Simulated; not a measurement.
**Lattice dynamics of LaBi (model cell, started as CsCl type)**

How does LaBi (model cell, started as CsCl type) vibrate, and is this structure a minimum?

Main program and level: unnamed code; DFT PBEsol, scalar-relativistic, plane waves, PAW.

The structure was built from a prototype and need not be the compound's stable phase.

**1. Set-up**

It takes space group Pm-3m (No. 221, cubic). Conventional cell: a = 3.999 Å, b = 3.999 Å, c = 3.999 Å, α = 90.00°, β = 90.00°, γ = 90.00°. Nearest to La lie 8 Bi at 3.46 Å. Nearest to Bi lie 8 La at 3.46 Å. Farther neighbours are not listed.

**2. Relaxation**

The cell and atoms are relaxed, since residual forces and stress would shift the frequencies.

input.yaml reads:

```yaml
crystal:
  lattice:
    - [3.99896, 0.0, 0.0]
    - [0.0, 3.99896, 0.0]
    - [0.0, 0.0, 3.99896]
  atoms:
    - { symbol: La, position: [0.0, 0.0, 0.0] }
    - { symbol: Bi, position: [0.5, 0.5, 0.5] }
kpoints:
  mp_grid: { grid: [10, 10, 10] }
hamiltonian:
  xc: pbesol
scf:
  occupations: { method: gaussian, width: 0.1 }
output:
  forces: true
  stress: true
  eigenvalues: true
relax:
  adjacent_minimum: "off"
  f_tol: 0.005
  max_steps: 80
  cell: { stress_tol: 0.05 }
```

Command:

```bash
$ dft run input.yaml --threads 4 --pin off --max-ram 7168MiB --backend cpu --events-out ev --progress --plain --runs-dir out
```

Numbers of over 12 decimals in the logs are rounded to 6 here.

The log of the run:

```text
Engine: dft, aarch64-unknown-linux-gnu
Pseudopotentials: kind: paw
Pseudopotential: La, paw, valence charge 11, recommended cutoff 420 eV (normal), La.paw
Pseudopotential: Bi, paw, valence charge 15, recommended cutoff 420 eV (normal), Bi.paw
Functional definition: PBEsol
  exchange = pbesol_x
  correlation = pbesol_c
Crystal: 2 atoms, lattice volume = 63.950 Å³
Basis set: ecut = 420 eV, 1237 PW (Γ), exchange–correlation on 54×54×54 points (8 copies of the dense FFT grid, shifted against one another)
Bands: 17, of which v1, the nominal top of the filled ones, is band 13 counted from 1 (12 counted from 0)
Symmetry: 48 space group operations
Space group: Pm-3m (ITA 221), of the structure as read, at distance tolerance 4.0e-5 Å
k-points: 56 of 1000
Non-local potential: La, projectors of the file, l = 0: 3, l = 1: 2, l = 2: 2, l = 3: 3
Non-local potential: Bi, projectors of the file, l = 0: 2, l = 1: 2, l = 2: 2, l = 3: 2
PAW form: soft (Blöchl's): semilocal exchange-correlation on the pseudo side does not see the compensation charge
PAW frozen core: La, regenerated for the run's functional, and the local potential with it (the file was generated under x = pbe(κ = 0.804, μ = 0.219515), c = pbe(β = 0.066725))
PAW frozen core: Bi, regenerated for the run's functional, and the local potential with it (the file was generated under x = pbe(κ = 0.804, μ = 0.219515), c = pbe(β = 0.066725))
PAW one-centre angular grid: La, 590 points (default); XC on 64 Gauss nodes
PAW one-centre angular grid: Bi, 590 points (default); XC on 64 Gauss nodes
Initial density: superposition of atomic densities (neutral atoms: chi_scale 0, normalization atom), corrected by the library's trained network
Initial wavefunctions: pseudopotential atomic-orbital guess
Functional: x = pbesol(κ = 0.804, μ = 0.123457), c = pbesol(β = 0.046)
SCF iter   1: F=—  HF=-18405.011266 eV  |F-HF|=—  |Δ(HF+E_count)|=         —  Δρ=7.69e-3  dr2=7.15e-2  ethr=1.77e-3  ⟨swp⟩=4.1  Hψ=4128  notcnv=0
preconditioner: auto → Kerker (q_TF=auto, 2.348 Å⁻¹)  [metal: Δε(μ)=0.025 eV  Ē_g=15.996 eV  σ=0.100 eV  W_gap=0.14  n_scr=18 (ndim 8)  ℏωp=22.7 eV  f_vac=0.000  D(μ)=2.06/eV (n_scr^D=18)]
SCF iter   2: F=—  HF=-18405.000777 eV  |F-HF|=—  |Δ(HF+E_count)|=   1.05e-2  Δρ=4.39e-3  dr2=2.17e-2  ethr=2.75e-4  ⟨swp⟩=1.0  Hψ=1401  notcnv=0
SCF iter   3: F=—  HF=-18404.996882 eV  |F-HF|=—  |Δ(HF+E_count)|=   3.89e-3  Δρ=7.58e-4  dr2=3.68e-4  ethr=8.34e-5  ⟨swp⟩=2.0  Hψ=1446  notcnv=0
SCF iter   4: F=—  HF=-18404.996872 eV  |F-HF|=—  |Δ(HF+E_count)|=   1.00e-5  Δρ=2.48e-4  dr2=3.84e-5  ethr=1.41e-6  ⟨swp⟩=2.0  Hψ=1611  notcnv=0
SCF iter   5: F=—  HF=-18404.996917 eV  |F-HF|=—  |Δ(HF+E_count)|=   4.53e-5  Δρ=4.56e-5  dr2=1.27e-6  ethr=1.48e-7  ⟨swp⟩=2.0  Hψ=1087  notcnv=0
SCF iter   6: F=-18404.996917 eV  HF=-18404.996917 eV  |F-HF|=3.17e-9  |Δ(HF+E_count)|=   1.50e-8  Δρ=6.65e-6  dr2=2.05e-8  ethr=3.85e-10  ⟨swp⟩=7.3  Hψ=5452  notcnv=0
SCF 1 converged in 6 iterations: F = -18404.996917 eV  dr2 = 2.05e-8
  greatest PAW one-centre occupation: 0.987 electrons in one spin orbital (limit 2), on the Bi atom at site 1 (counted from 0), in its partial waves of l = 2
relax step   1: F+E_penalty+E_count = -18404.99691738 eV  Δ(F+E_penalty+E_count) = +0.000e0 eV  max|allowed force component| = 7.783e-29 eV/Å  Δτ_max = 0.0000 Å  P = -0.656 GPa  Ω = 63.950 Å³  (6 SCF iters, dr2 threshold 1.00e-7 eV, accepted)
Crystal: 2 atoms, lattice volume = 62.918 Å³
Initial density: handed on by an earlier stage of this run
Initial wavefunctions: those handed on with the density
iter 1 solved again at ethr=4.82e-6 eV; its pass at ethr=3.10e-3 eV (dr2=1.25e-3 eV) is discarded
SCF iter   1: F=—  HF=-18404.998934 eV  |F-HF|=—  |Δ(HF+E_count)|=         —  Δρ=9.85e-4  dr2=1.77e-3  ethr=4.82e-6  ⟨swp⟩=2.0  Hψ=7478  notcnv=0
eigensolver tolerance schedule calibrated: the retry pair's looser diagonalisation under-reported the residual by θ = 0.29 (0.10/decade); ethr = c·dr2/N_el runs at the constant in force after the calibration composes with the one it found (an armed cap, an earlier calibration), c = 9.3e-2
preconditioner: auto → Kerker (q_TF=auto, 2.355 Å⁻¹)  [metal: Δε(μ)=0.043 eV  Ē_g=15.848 eV  σ=0.100 eV  W_gap=0.23  n_scr=18 (ndim 8)  ℏωp=22.9 eV  f_vac=0.000  D(μ)=2.76/eV (n_scr^D=26)]
SCF iter   2: F=—  HF=-18404.998554 eV  |F-HF|=—  |Δ(HF+E_count)|=   3.80e-4  Δρ=4.95e-4  dr2=3.85e-4  ethr=4.82e-6  ⟨swp⟩=2.0  Hψ=1120  notcnv=0
SCF iter   3: F=—  HF=-18404.998441 eV  |F-HF|=—  |Δ(HF+E_count)|=   1.13e-4  Δρ=8.56e-5  dr2=6.86e-6  ethr=1.38e-6  ⟨swp⟩=2.0  Hψ=1164  notcnv=0
SCF iter   4: F=—  HF=-18404.998472 eV  |F-HF|=—  |Δ(HF+E_count)|=   3.06e-5  Δρ=2.94e-5  dr2=4.30e-7  ethr=2.46e-8  ⟨swp⟩=2.6  Hψ=1722  notcnv=0
SCF iter   5: F=-18404.998472 eV  HF=-18404.998472 eV  |F-HF|=1.70e-9  |Δ(HF+E_count)|=   4.43e-8  Δρ=6.62e-6  dr2=2.65e-8  ethr=7.18e-10  ⟨swp⟩=6.7  Hψ=4964  notcnv=0
SCF 2 converged in 5 iterations: F = -18404.998472 eV  dr2 = 2.65e-8
relax step   2: F+E_penalty+E_count = -18404.99847176 eV  Δ(F+E_penalty+E_count) = -1.554e-3 eV  max|allowed force component| = 6.442e-30 eV/Å  Δτ_max = 0.0000 Å  P = +0.214 GPa  Ω = 62.918 Å³  energy of the carried Pulay correction = +9.362e-5 eV  (5 SCF iters, dr2 threshold 2.00e-7 eV, accepted)
Crystal: 2 atoms, lattice volume = 63.169 Å³
iter 1 solved again at ethr=2.55e-7 eV; its pass at ethr=3.10e-3 eV (dr2=6.64e-5 eV) is discarded
SCF iter   1: F=—  HF=-18404.998614 eV  |F-HF|=—  |Δ(HF+E_count)|=         —  Δρ=2.45e-4  dr2=1.11e-4  ethr=2.55e-7  ⟨swp⟩=3.0  Hψ=7575  notcnv=0
preconditioner: auto → Kerker (q_TF=auto, 2.353 Å⁻¹)  [metal: Δε(μ)=0.005 eV  Ē_g=15.886 eV  σ=0.100 eV  W_gap=0.03  n_scr=18 (ndim 8)  ℏωp=22.9 eV  f_vac=0.000  D(μ)=2.67/eV (n_scr^D=26)]
SCF iter   2: F=—  HF=-18404.998620 eV  |F-HF|=—  |Δ(HF+E_count)|=   6.44e-6  Δρ=1.22e-4  dr2=2.39e-5  ethr=2.55e-7  ⟨swp⟩=2.0  Hψ=1172  notcnv=0
SCF iter   3: F=—  HF=-18404.998613 eV  |F-HF|=—  |Δ(HF+E_count)|=   7.05e-6  Δρ=2.09e-5  dr2=4.68e-7  ethr=9.19e-8  ⟨swp⟩=2.0  Hψ=1255  notcnv=0
SCF iter   4: F=-18404.998613 eV  HF=-18404.998613 eV  |F-HF|=8.51e-10  |Δ(HF+E_count)|=   1.16e-7  Δρ=6.72e-6  dr2=2.13e-8  ethr=4.42e-10  ⟨swp⟩=6.5  Hψ=5038  notcnv=0
SCF 3 converged in 4 iterations: F = -18404.998613 eV  dr2 = 2.13e-8
relax step   3: F+E_penalty+E_count = -18404.99861319 eV  Δ(F+E_penalty+E_count) = -1.414e-4 eV  max|allowed force component| = 1.168e-28 eV/Å  Δτ_max = 0.0000 Å  P = -0.004 GPa  Ω = 63.169 Å³  energy of the carried Pulay correction = +7.069e-5 eV  (4 SCF iters, dr2 threshold 1.15e-7 eV, accepted)
Initial wavefunctions: pseudopotential atomic-orbital guess (no wavefunctions were taken with the density)
iter 1 solved again at ethr=1.47e-7 eV; its pass at ethr=3.10e-3 eV (dr2=3.82e-5 eV) is discarded
SCF iter   1: F=—  HF=-18404.998519 eV  |F-HF|=—  |Δ(HF+E_count)|=         —  Δρ=1.12e-5  dr2=3.19e-8  ethr=1.47e-7  ⟨swp⟩=3.8  Hψ=7357  notcnv=0
preconditioner: auto → Kerker (q_TF=auto, 2.353 Å⁻¹)  [metal: Δε(μ)=0.006 eV  Ē_g=15.879 eV  σ=0.100 eV  W_gap=0.04  n_scr=18 (ndim 8)  ℏωp=22.9 eV  f_vac=0.000  D(μ)=2.69/eV (n_scr^D=26)]
SCF iter   2: F=—  HF=-18404.998539 eV  |F-HF|=—  |Δ(HF+E_count)|=   1.97e-5  Δρ=6.25e-6  dr2=1.21e-8  ethr=1.23e-10  ⟨swp⟩=2.9  Hψ=2209  notcnv=0
SCF iter   3: F=—  HF=-18404.998539 eV  |F-HF|=—  |Δ(HF+E_count)|=   2.55e-9  Δρ=1.12e-6  dr2=7.81e-10  ethr=4.67e-11  ⟨swp⟩=2.9  Hψ=1614  notcnv=0
SCF iter   4: F=—  HF=-18404.998539 eV  |F-HF|=—  |Δ(HF+E_count)|=  1.67e-10  Δρ=4.75e-7  dr2=1.03e-10  ethr=3.00e-12  ⟨swp⟩=2.1  Hψ=1202  notcnv=0
SCF iter   5: F=-18404.998539 eV  HF=-18404.998539 eV  |F-HF|=3.64e-12  |Δ(HF+E_count)|=  1.82e-11  Δρ=8.38e-8  dr2=4.22e-12  ethr=1.00e-12  ⟨swp⟩=6.9  Hψ=5260  notcnv=0
SCF 4 converged in 5 iterations: F = -18404.998539 eV  dr2 = 4.22e-12
relax step   4: F+E_penalty+E_count = -18404.99853890 eV  Δ(F+E_penalty+E_count) = +7.429e-5 eV  max|allowed force component| = 9.361e-29 eV/Å  Δτ_max = 0.0000 Å  P = -0.003 GPa  Ω = 63.169 Å³  stress off target by 3.43e-3 GPa  SCF on the basis re-selected at this cell (its energy is not comparable with the rows above)  (5 SCF iters)
basis re-selected at this cell: Δ(F+E_penalty+E_count) = +7.429e-5 eV, ΔP = +0.001 GPa vs the last step (what re-selecting the basis moved, of the pressure what is left beyond the Pulay correction that the steps carried, after the strain that the cell walked since its last selection, with what the two solves' SCF thresholds leave and, on support functions, any second-order correction that the steps lacked; it is no m [...]
SCF converged after 5 iterations
Free energy (F): -18404.998539 eV
Harris-Foulkes:  -18404.998539 eV  (|F-HF|=3.64e-12)
Internal energy: -18404.985100 eV  (E = F + TS)
E sigma→0 (E₀):  -18404.991819 eV
Entropy (-TS):   -0.013439 eV (-6.720 meV/atom)
Fermi energy:    12.179422 eV
--- Per-component energies (eV) ---
  E_band       = -98.581661
  E_kinetic    = 497.023247
  E_local      = -1749.428088  (includes V_loc(G=0)·N_el)
  E_nonlocal   = 658.053431
  E_hartree    = 570.538986
  E_xc         = -288.465334
  E_vxc        = -291.455383  (∫ρ·V_xc dr)
  E_paw        = -15839.809591  (= ΣΔE_a)
  E_vpaw       = -353.852412  (= ΣTr[D̂ρ^β])
  E_aug_tail   = -0.000462  (compensation charges beyond the density's cutoff)
  E_ewald      = -2253.156550
  E_core_change = 0.259262  (= ΣΔE_core)
  E_smearing   = -0.013439  (= −TS)
  E_closure    = 0.000000  (closes the sum)
  Σ components = -18404.998539   (vs F -18404.998539, Δ=0.00e0)
--- Forces (eV/Å), atoms counted from 1 ---
  atom   1  La    -0.00000000     0.00000000     0.00000000
  atom   2  Bi    -0.00000000    -0.00000000     0.00000000
  max |Σ_I F_I| component: 1.83e-28 eV/Å
--- Stress (GPa, compression-positive) ---
       -0.003429       0.000000      -0.000000
        0.000000      -0.003429       0.000000
       -0.000000       0.000000      -0.003429
  P = ⅓ Tr σ = -0.0034 GPa (-0.034 kbar)
--- Band table (eV; the first three rows and the last of 56) ---
  k-point 0: bands = [... 9 lower, 1.0200, 11.5056, 11.5056, 12.5376, 12.5376, 12.5376, 13.9004, 13.9004]
  k-point 1: bands = [... 9 lower, 1.1227, 11.1454, 11.5480, 12.4322, 12.4322, 12.4719, 13.8810, 13.9015]
  k-point 2: bands = [... 9 lower, 1.3976, 10.1085, 11.6673, 12.1553, 12.1553, 12.8752, 13.8226, 13.9081]
  k-point 55: bands = [... 9 lower, 2.8042, 8.5814, 8.5814, 8.5814, 13.9109, 13.9109, 13.9109, 14.1494]
--- Relaxed structure (3 steps of the walk, 3 accepted, 1 SCFs on fresh bases) ---
  F+E_penalty+E_count = -18404.99853890 eV   max|allowed force component| = 9.361e-29 eV/Å   (the final SCF, on the basis selected at the relaxed cell)
  cell:  # Å, volume = 63.1691 Å³
    - [3.982615, 0, 0]
    - [0, 3.982615, 0.0]
    - [0, 0.0, 3.982615]
  atoms:
    - { symbol: La, position: [0, 0, 0] }
    - { symbol: Bi, position: [0.500000, 0.500000, 0.500000] }
```

Run time: 4.1 s. Hardware: 4 threads of Arm Neoverse V2, shared host; peak memory 0.42 GiB; 15 s of CPU time.

Relaxation path:

| step | energy less that of the first step (eV) | largest force component (eV/Å) | pressure (GPa) | volume (Å³) |
| --- | --- | --- | --- | --- |
| 1 | 0.0000 | 0.0000 | -0.66 | 63.95 |
| 2 | -0.0016 | 0.0000 | 0.21 | 62.92 |
| 3 | -0.0017 | 0.0000 | 0.00 | 63.17 |
| 4* | -0.0016 | 0.0000 | 0.00 | 63.17 |

Relaxation steps marked * repeat the geometry before them on a plane-wave basis chosen anew for their cell, so energy and pressure can jump there.

The run keeps the 48 symmetry operations that it works with, so distortions that break them were not tested.

| conventional cell, symmetrised | before | after | change |
| --- | --- | --- | --- |
| a (Å) | 3.999 | 3.983 | -0.4 % |
| b (Å) | 3.999 | 3.983 | -0.4 % |
| c (Å) | 3.999 | 3.983 | -0.4 % |
| volume (Å³/atom) | 31.98 | 31.58 | -1.2 % |

The relaxed structure:

```
La Bi
1.0
     3.98261    0.00000    0.00000
     0.00000    3.98261    0.00000
     0.00000    0.00000    3.98261
La Bi
1 1
Direct
  0.00000 0.00000 0.00000
  0.50000 0.50000 0.50000
```

This step gave:

| Item | Value |
| --- | --- |
| pressure | -0.003429 GPa |
| volume per atom | 31.58 Å³ |
| gap on the k-mesh | 0 eV |

In this step the volume went from 31.98 to 31.58 Å³/atom.

**3. Relaxing to small forces for the phonons**

Phonons need a cell at rest on their own settings, so the relaxation is repeated with tight tolerances on forces and stress on the k mesh and occupations of the first response run.

input.yaml reads:

```yaml
crystal:
  lattice:
    - [3.9826147089, 0.0, 0.0]
    - [0.0, 3.9826147089, 0.0]
    - [0.0, 0.0, 3.9826147089]
  atoms:
    - { symbol: La, position: [0.0, 0.0, 0.0] }
    - { symbol: Bi, position: [0.5, 0.5, 0.5] }
kpoints:
  mp_grid: { grid: [12, 12, 12] }
hamiltonian:
  xc: pbesol
scf:
  occupations: { method: methfessel_paxton, width: 0.15 }
output:
  forces: true
  stress: true
  eigenvalues: true
relax:
  adjacent_minimum: "off"
  f_tol: 0.001
  max_steps: 60
  cell: { stress_tol: 0.01 }
```

The log of the run:

```text
[...]
Crystal: 2 atoms, lattice volume = 63.169 Å³
Basis set: ecut = 420 eV, 1237 PW (Γ), exchange–correlation on 54×54×54 points (8 copies of the dense FFT grid, shifted against one another)
Bands: 17, of which v1, the nominal top of the filled ones, is band 13 counted from 1 (12 counted from 0)
Symmetry: 48 space group operations
[...]
k-points: 84 of 1728
[...]
k-point 83: bands = [... 9 lower, 2.8166, 8.5926, 8.5926, 8.5926, 13.9207, 13.9207, 13.9207, 14.1582]
--- Relaxed structure (3 steps of the walk, 3 accepted, 1 SCFs on fresh bases) ---
[...]
cell:  # Å, volume = 63.0961 Å³
    - [3.981079, 0, 0]
    - [0, 3.981079, 0]
    - [0, 0, 3.981079]
  atoms:
    - { symbol: La, position: [0, 0, 0] }
    - { symbol: Bi, position: [0.5, 0.5, 0.5] }
[key lines of the parts left out:]
SCF converged after 5 iterations
Free energy (F): -18404.998026 eV
Fermi energy:    12.199383 eV
P = ⅓ Tr σ = -0.0000 GPa (-0.000 kbar)
```

Wall time 5.5 s (4 threads); peak memory 0.43 GiB; 20 s of CPU time.

Little changed from the start: no atom moved by 0.005 Å and no cell edge by 0.1 %.

Numbers from this step:

| Property | Result |
| --- | --- |
| pressure | -1.23e-5 GPa |
| volume per atom | 31.55 Å³ |

The forces vanish by symmetry and the pressure is 0.000 GPa, within the tolerances set. The cell now holds 31.55 Å³/atom.

**4. Zone-centre response**

The zone centre comes first: it holds the modes that light can see, as far as symmetry allows. No field response is asked, since the mesh shows no gap.

input.yaml, the sections that differ from step 3:

```yaml
crystal:
  lattice:
    - [3.9810793579, 0.0, 0.0]
    - [0.0, 3.9810793579, 0.0]
    - [0.0, 0.0, 3.9810793579]
  atoms:
    - { symbol: La, position: [0.0, 0.0, 0.0] }
    - { symbol: Bi, position: [0.5, 0.5, 0.5] }
output:
  eigenvalues: true
phonons:
  method: dfpt
# kpoints, hamiltonian, scf: as in step 3
# relax: removed
```

The log of the run:

```text
[...]
Crystal: 2 atoms, lattice volume = 63.096 Å³
Basis set: ecut = 420 eV, 1237 PW (Γ), exchange–correlation on 54×54×54 points (8 copies of the dense FFT grid, shifted against one another)
Bands: 17, of which v1, the nominal top of the filled ones, is band 13 counted from 1 (12 counted from 0)
Symmetry: 48 space group operations
k-points: 196 of 1728 (irreducible under 8 space group operations, time reversal used)
[...]
SCF iter   1: F=—  HF=-18405.011358 eV  |F-HF|=—  |Δ(HF+E_count)|=         —  Δρ=7.38e-3  dr2=6.63e-2  ethr=1.77e-3  ⟨swp⟩=4.1  Hψ=13839  notcnv=0
[...]
SCF iter   9: F=-18404.998026 eV  HF=-18404.998026 eV  |F-HF|=3.64e-12  |Δ(HF+E_count)|=  2.18e-11  S|Δr|=    0.00e0  Δρ=6.94e-8  dr2=2.48e-12  ethr=1.00e-12  ⟨swp⟩=6.6  Hψ=17824  notcnv=0
SCF 1 converged in 9 iterations: F = -18404.998026 eV  dr2 = 2.48e-12
[...]
DFPT response loops at Γ: preconditioner auto → Kerker (q_TF=auto, 2.354 Å⁻¹) (partly filled bands, converged f_vac=0.000); β = 1.00, the filter's whole step (`scf.mixing.beta` (0.50) is not read by the response loops under this deck's `scf.mixing.preconditioner`; to damp them name `kerker` or `kerker_dos`, under which they read `scf.mixing.beta`, and type it under 1.00, their step now; both keys bind the ground state too); Broyden in place of MSR1
SCF converged after 9 iterations
[...]
Free energy (F): -18404.998026 eV
[...]
Internal energy: -18404.998155 eV  (E = F + TS)
E sigma→0 (E₀):  -18404.998058 eV
Entropy (-TS):   0.000128 eV (0.064 meV/atom)
Fermi energy:    12.199383 eV
[...]
--- Band table (eV; the first three rows and the last of 196) ---
  k-point 0: bands = [... 9 lower, 1.0295, 11.5210, 11.5210, 12.5519, 12.5519, 12.5519, 13.9092, 13.9092]
  k-point 1: bands = [... 9 lower, 1.1017, 11.2816, 11.5506, 12.4750, 12.4783, 12.4783, 13.8957, 13.9099]
  k-point 2: bands = [... 9 lower, 1.3016, 10.4998, 11.6356, 12.2752, 12.2752, 12.7088, 13.8552, 13.9139]
  k-point 195: bands = [... 9 lower, 2.8166, 8.5926, 8.5926, 8.5926, 13.9207, 13.9207, 13.9207, 14.1582]
--- Phonons (Γ-DFPT): 2 representative perturbations + reference, on 196 of 1728 k-points (Σ response iterations 6) ---
  k mesh reduced under 8 symmetry operations, with k and −k counted as one. Each operation leaves every solved perturbation unchanged. A smaller set is not used because it would not reduce the number of displacements times k-points to solve
  ASR residual: 4.669e-5 → 0.000e0 eV/Å²; symmetrization residual: 2.103e-5 eV/Å²
  ASR residual per site (eV/Å²): 1.06e-5 4.67e-5
  Γ frequencies (cm⁻¹): 0.00 0.00 0.00 79.62 79.62 79.62
  non-analytic LO–TO correction: not included (Born effective charges unavailable; polar crystals: no LO–TO splitting at Γ)
```

It took 17 s on 4 threads; peak memory 1 GiB; 62 s of CPU time.

Reading the cycles: dr2 is the Hartree energy of the density residual (eV), the measure of convergence; HF is the Harris–Foulkes estimate of the energy, which meets the free energy F at convergence.

Numbers from this step:

```
sum-rule residual before enforcement                    : 4.67e-5 eV/Å²
point group                                             : m-3m
highest optical mode at the zone centre (no LO-TO term) : 79.62 cm⁻¹
lowest optical zone-centre mode                         : 79.62 cm⁻¹
```

Patterns of degenerate modes are one choice out of their space. The modes at Γ (shares of kinetic energy by element, %):

| mode | frequency (cm⁻¹) | symmetry | La % | Bi % |
| --- | --- | --- | --- | --- |
| 1 | 0.0 | acoustic | 40 | 60 |
| 2 | 0.0 | acoustic | 40 | 60 |
| 3 | 0.0 | acoustic | 40 | 60 |
| 4 | 79.6 | T1u | 60 | 40 |
| 5 | 79.6 | T1u | 60 | 40 |
| 6 | 79.6 | T1u | 60 | 40 |

Displacements in mode 5 (79.6 cm⁻¹), the largest set to 1:
```
La1  0.00  0.00  1.00
Bi2  0.00  0.00 -0.66
```

Before it was imposed, the acoustic sum rule was missed by 4.7e-5 eV/Å². Small misses are needed for a sound result but don't prove that mesh and cutoff are converged. The lowest optical mode is real, 79.6 cm⁻¹.

(Continued in part 2 of 2.)

[Logs are printed without paths, hosts, clocks, repeated set-up lines and the standing remarks that a program may print on its own settings, such as how far it seeks lower states.]

[Hosts, paths, dates, database ids (printed as entryN), source tags and the programs' standing remarks are cut or masked in the printed files.]
